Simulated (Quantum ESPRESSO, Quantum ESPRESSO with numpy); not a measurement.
# Carriers in ZnS (2H polytype, cell built by hand), part 6 of 7

Wanted: the gap, valleys, effective masses and constant-relaxation-time transport of ZnS (2H polytype, cell built by hand).

Quantum ESPRESSO 7.5; DFT PBEsol, scalar-relativistic, plane waves, GBRV ultrasoft pseudopotentials.

So far, gap on the ground-state mesh (eV): step 2 (a first look on a coarse mesh) 2.04; step 3 (relaxation) 2.16; step 4 (ground state) 2.16. The relaxed cell has a = 3.778, c = 6.201 Å (conventional setting).

### 7. Effective masses

The curvature is taken from levels at small steps around each extremum, in 13 directions and at two step lengths.

Input file bands.in:

```
 &control
  verbosity = 'high'
    calculation='bands',
    prefix='x',
    outdir='./tmp',
    pseudo_dir='./pseudo',
 /
 &system
  nbnd = 36
    ibrav=0,
    nat=4,
    ntyp=2,
    ecutwfc=45.0,
    ecutrho=270.0,
    occupations='fixed',
 /
 &electrons
  diago_full_acc = .true.
  diago_thr_init = 1.0d-9
    conv_thr=1.0d-12,
    mixing_beta=0.7,
    electron_maxstep=100,
 /
ATOMIC_SPECIES
 Zn     65.3800  Zn.upf
 S      32.0600  S.upf
CELL_PARAMETERS angstrom
     3.777874312    0.000000000    0.000000000
    -1.888937156    3.271735126    0.000000000
     0.000000000    0.000000000    6.201230615
ATOMIC_POSITIONS crystal
 Zn     0.333333333   0.666666667   0.000432228
 Zn     0.666666667   0.333333333   0.500432228
 S      0.333333333   0.666666667   0.374567772
 S      0.666666667   0.333333333   0.874567772
K_POINTS crystal
 106
   0.000000000  0.000000000  0.000000000 1
   0.004810139 -0.002405069  0.000000000 1
   0.000000000  0.004165703  0.000000000 1
   0.000000000  0.000000000  0.007895652 1
   0.003401282  0.001244956  0.000000000 1
   0.003401282 -0.004646237  0.000000000 1
   0.003401282 -0.001700641  0.005583069 1
   0.003401282 -0.001700641 -0.005583069 1
      [... 98 more points cut here ...]
```

Launch:

```sh
> OMP_NUM_THREADS=1 mpirun -n 4 pw.x -nk 4 -in bands.in > bands.out
```

What it wrote:

```text
[banner, memory and clock lines left out]
Program PWSCF v.7.5

     Atomic positions and unit cell read from directory:
     ./tmp/x.save/

     Message from routine setup:
     using ibrav=0 with symmetry is DISCOURAGED, use correct ibrav instead

     G-vector sticks info

     bravais-lattice index     =            0
     lattice parameter (alat)  =       7.1391  a.u.
     unit-cell volume          =     517.2496 (a.u.)^3
     number of atoms/cell      =            4
     number of atomic types    =            2
     number of electrons       =        52.00
     number of Kohn-Sham states=           36
     kinetic-energy cutoff     =      45.0000  Ry
     charge density cutoff     =     270.0000  Ry
     Exchange-correlation= SLA  PW   PSX  PSC
                           (   1   4  10   8   0   0   0)

     celldm(1)=   7.139148  celldm(2)=   0.000000  celldm(3)=   0.000000
     celldm(4)=   0.000000  celldm(5)=   0.000000  celldm(6)=   0.000000

     crystal axes: (cart. coord. in units of alat)
               a(1) = (   1.000000   0.000000   0.000000 )
               a(2) = (  -0.500000   0.866025   0.000000 )
               a(3) = (   0.000000   0.000000   1.641460 )

     reciprocal axes: (cart. coord. in units 2 pi/alat)
               b(1) = (  1.000000  0.577350 -0.000000 )
               b(2) = (  0.000000  1.154701  0.000000 )
               b(3) = (  0.000000 -0.000000  0.609214 )

     PseudoPot. # 1 for Zn read from file:
     ./pseudo/Zn.upf
     Pseudo is Ultrasoft, Zval = 20.0
     Using radial grid of  943 points,  6 beta functions with:
                l(1) =   0
                l(2) =   0
                l(3) =   1
                l(4) =   1
                l(5) =   2
                l(6) =   2
     Q(r) pseudized with  8 coefficients,  rinner =    1.100   1.100   1.100
                                                       1.100   1.100

     PseudoPot. # 2 for S  read from file:
     ./pseudo/S.upf
     Pseudo is Ultrasoft + core correction, Zval =  6.0
     Using radial grid of  907 points,  6 beta functions with:
                l(1) =   0
                l(2) =   0
                l(3) =   1
                l(4) =   1
                l(5) =   2
                l(6) =   2
     Q(r) pseudized with  8 coefficients,  rinner =    1.300   1.300   1.300
                                                       1.300   1.300

     atomic species   valence    mass     pseudopotential
     Zn               20.00    65.38000     Zn( 1.00)
     S                 6.00    32.06000     S ( 1.00)

     12 Sym. Ops. (no inversion) found ( 6 have fractional translation)

   Cartesian axes

     site n.     atom                  positions (alat units)
         1        Zn     tau(   1) = (  -0.0000000   0.5773503   0.0007095  )
         2        Zn     tau(   2) = (   0.5000000   0.2886751   0.8214396  )
         3        S      tau(   3) = (  -0.0000000   0.5773503   0.6148381  )
         4        S      tau(   4) = (   0.5000000   0.2886751   1.4355683  )

   Crystallographic axes

     site n.     atom                  positions (cryst. coord.)
         1        Zn     tau(   1) = (  0.3333333  0.6666667  0.0004322  )
         2        Zn     tau(   2) = (  0.6666667  0.3333333  0.5004322  )
         3        S      tau(   3) = (  0.3333333  0.6666667  0.3745678  )
         4        S      tau(   4) = (  0.6666667  0.3333333  0.8745678  )

     number of k points=   106
                       cart. coord. in units 2pi/alat
        k(    1) = (   0.0000000   0.0000000   0.0000000), wk =   0.0188679
        k(    2) = (   0.0048101   0.0000000   0.0000000), wk =   0.0188679
        k(    3) = (   0.0000000   0.0048101   0.0000000), wk =   0.0188679
        k(    4) = (   0.0000000   0.0000000   0.0048101), wk =   0.0188679
        k(    5) = (   0.0034013   0.0034013   0.0000000), wk =   0.0188679
        k(    6) = (   0.0034013  -0.0034013   0.0000000), wk =   0.0188679
        [...]

                       cryst. coord.
        k(    1) = (   0.0000000   0.0000000   0.0000000), wk =   0.0188679
        k(    2) = (   0.0048101  -0.0024051   0.0000000), wk =   0.0188679
        k(    3) = (   0.0000000   0.0041657   0.0000000), wk =   0.0188679
        k(    4) = (   0.0000000   0.0000000   0.0078957), wk =   0.0188679
        k(    5) = (   0.0034013   0.0012450   0.0000000), wk =   0.0188679
        k(    6) = (   0.0034013  -0.0046462   0.0000000), wk =   0.0188679
        [...]

     Dense  grid:    38719 G-vectors     FFT dimensions: (  40,  40,  64)

     Smooth grid:    21171 G-vectors     FFT dimensions: (  32,  32,  54)

     Dynamical RAM for                 wfc:       1.45 MB

     Dynamical RAM for     wfc (w. buffer):       1.45 MB

     Dynamical RAM for           str. fact:       1.18 MB

     Dynamical RAM for           local pot:       0.00 MB

     Dynamical RAM for          nlocal pot:       2.90 MB

     Dynamical RAM for                qrad:       2.64 MB

     Dynamical RAM for          rho,v,vnew:       4.12 MB

     Dynamical RAM for           G-vectors:       2.38 MB

     Dynamical RAM for          h,s,v(r/c):       0.24 MB

     Dynamical RAM for          <psi|beta>:       0.04 MB

     Dynamical RAM for                 psi:       2.90 MB

     Dynamical RAM for                hpsi:       2.90 MB

     Dynamical RAM for                spsi:       2.90 MB

     Dynamical RAM for      wfcinit/wfcrot:       2.93 MB

     Dynamical RAM for           addusdens:      28.21 MB

     The potential is recalculated from file :
     ./tmp/x.save/charge-density

     Starting wfcs are   34 randomized atomic wfcs +    2 random wfcs

     Band Structure Calculation
     Davidson diagonalization with overlap

     Computing kpt #:     1  of    27 on this pool

     Computing kpt #:     2  of    27 on this pool

     Computing kpt #:     3  of    27 on this pool

     Computing kpt #:     4  of    27 on this pool

     Computing kpt #:     5  of    27 on this pool

     Computing kpt #:     6  of    27 on this pool

     Computing kpt #:     7  of    27 on this pool

     Computing kpt #:     8  of    27 on this pool

     Computing kpt #:     9  of    27 on this pool

     Computing kpt #:    10  of    27 on this pool

     Computing kpt #:    11  of    27 on this pool

     Computing kpt #:    12  of    27 on this pool

     Computing kpt #:    13  of    27 on this pool

     Computing kpt #:    14  of    27 on this pool

     Computing kpt #:    15  of    27 on this pool

     Computing kpt #:    16  of    27 on this pool

[...]
Computing kpt #:    20  of    27 on this pool

     Computing kpt #:    21  of    27 on this pool

     Computing kpt #:    22  of    27 on this pool

     Computing kpt #:    23  of    27 on this pool

     Computing kpt #:    24  of    27 on this pool

     Computing kpt #:    25  of    27 on this pool

     Computing kpt #:    26  of    27 on this pool

     Computing kpt #:    27  of    27 on this pool

     ethr =  1.00E-09,  avg # of iterations = 36.3

     End of band structure calculation

          k = 0.0000 0.0000 0.0000 (  2671 PWs)   bands (ev):

  -117.5945-117.5945 -71.9241 -71.9241 -71.9240 -71.9240 -71.9234 -71.9232
    -6.3100  -5.3046   0.5818   0.5987   0.5987   0.6853   0.6853   1.0703
     1.0703   1.1544   1.1544   1.2926   1.5141   6.1410   6.1410   6.9943
     7.0848   7.0848   9.2494  10.1089  13.2548  13.2548  13.5021  14.6658
    14.6658  16.2804  16.9566  16.9566

          k = 0.0048 0.0000 0.0000 (  2663 PWs)   bands (ev):

  -117.5945-117.5945 -71.9240 -71.9240 -71.9240 -71.9240 -71.9233 -71.9232
    -6.3098  -5.3045   0.5818   0.5987   0.5987   0.6853   0.6853   1.0703
     1.0703   1.1543   1.1544   1.2928   1.5143   6.1398   6.1406   6.9941
     7.0834   7.0847   9.2507  10.1100  13.2540  13.2552  13.5026  14.6654
    14.6664  16.2796  16.9545  16.9561

          k = 0.0000 0.0048 0.0000 (  2667 PWs)   bands (ev):

  -117.5945-117.5945 -71.9241 -71.9240 -71.9240 -71.9240 -71.9233 -71.9232
    -6.3098  -5.3045   0.5818   0.5987   0.5987   0.6853   0.6853   1.0703
     1.0703   1.1543   1.1544   1.2928   1.5143   6.1398   6.1406   6.9941
     7.0834   7.0847   9.2507  10.1100  13.2540  13.2552  13.5026  14.6654
    14.6664  16.2796  16.9545  16.9561

          k = 0.0000 0.0000 0.0048 (  2659 PWs)   bands (ev):

  -117.5945-117.5945 -71.9240 -71.9240 -71.9240 -71.9240 -71.9233 -71.9232
    -6.3098  -5.3047   0.5818   0.5987   0.5987   0.6852   0.6852   1.0703
     1.0703   1.1545   1.1545   1.2896   1.5177   6.1411   6.1411   6.9926
     7.0847   7.0847   9.2510  10.1091  13.2549  13.2549  13.5016  14.6654
    14.6654  16.2793  16.9572  16.9572

     [... levels at further points cut ...]
          k = 0.0104-0.0104-0.0104 (  2657 PWs)   bands (ev):

  -117.5945-117.5945 -71.9240 -71.9240 -71.9240 -71.9240 -71.9233 -71.9232
    -6.3082  -5.3048   0.5819   0.5987   0.5990   0.6853   0.6855   1.0702
     1.0704   1.1526   1.1545   1.2812   1.5315   6.1309   6.1386   6.9839
     7.0715   7.0826   9.2693  10.1198  13.2477  13.2588  13.5042  14.6598
    14.6691  16.2679  16.9404  16.9548

     XML data file, pseudopotentials, collected wavefunctions
```

It took 32 s on 4 MPI ranks of Intel Xeon at 2.70GHz, shared host; peak memory 0.09 GiB; 2.1 min of CPU time.

This step gave:

```
gap                             : 2.165 eV
least direct gap at the extrema : 2.165 eV
```

Principal masses from central differences at 0.008 and 0.03 1/Å; none where several bands meet, where no mass tensor could be fitted or where the gap at the point is too small for a parabola; 0.04 and 0.08 1/Å away from Γ, extrapolated to zero step, since the plane-wave count jumps with k. Band extrema:

```
      band  point  k1  k2  k3  valleys in the zone  degeneracy  E - E_VBM (eV)  direct gap there (eV)  m1 (m_e)  m2 (m_e)  m3 (m_e)  DOS mass of one valley (m_e)  conductivity mass (m_e)  non-parabolicity (1/eV)
conduction      Γ   0   0   0                    1           1           2.165                  2.165     0.156      0.18      0.18                         0.171                    0.171                        -
   valence      Γ   0   0   0                    1           2               0                  2.165         -         -         -                             -                        -                        -
```

Cartesian directions of the cell. Directional masses, by row:

```
      band  point  branch from the edge  offset from the edge (eV)  m along 100 (m_e)  m along 010 (m_e)  m along 001 (m_e)  m along 110 (m_e)  m along 101 (m_e)  m along 011 (m_e)  m along 111 (m_e)
conduction      Γ                     1                          0               0.18               0.18              0.156               0.18              0.167              0.167              0.171
   valence      Γ                     1                          0               1.53               1.54               1.52               1.54               1.53               1.53               1.53
   valence      Γ                     2                          0              0.172              0.172               1.52              0.172               0.31               0.31              0.244
   valence      Γ                     3                     0.0905                1.3                1.3              0.142                1.3              0.256              0.256               0.35
```

The band alignment (eV, zero at the valence-band maximum):

|  | energy (eV) |
| --- | --- |
| conduction Γ | 2.17 |
| valence Γ | 0.00 |
| valence Γ | 0.00 |
| valence Γ | -0.09 |

The refined gap is 2.165 eV, within a few meV of the value on the ground-state mesh.

### 8. Transport from the interpolated bands

Boltzmann transport with one relaxation time: doping only moves the chemical potential, and τ drops out of the Seebeck and Hall coefficients.

This step: DFT PBEsol, scalar-relativistic, plane waves, GBRV ultrasoft pseudopotentials (Quantum ESPRESSO with numpy post-processing).

Numbers from this step:

| Property | Result |
| --- | --- |
| hole density-of-states mass at 300 K | 1.71 m_e, all valleys |
| electron density-of-states mass at 300 K | 0.18 m_e, all valleys; rough where light |
| gap used | 2.165 eV |

[end of part 6 of 7]

[Launcher and loader lines and one remark on files are left out of these logs.]

[Logs are printed without paths, hosts, clocks, repeated set-up lines and the standing remarks that a program may print on its own settings, such as how far it seeks lower states.]

[Hosts, paths, dates, database ids (printed as entryN), source tags and the programs' standing remarks are cut or masked in the printed files.]
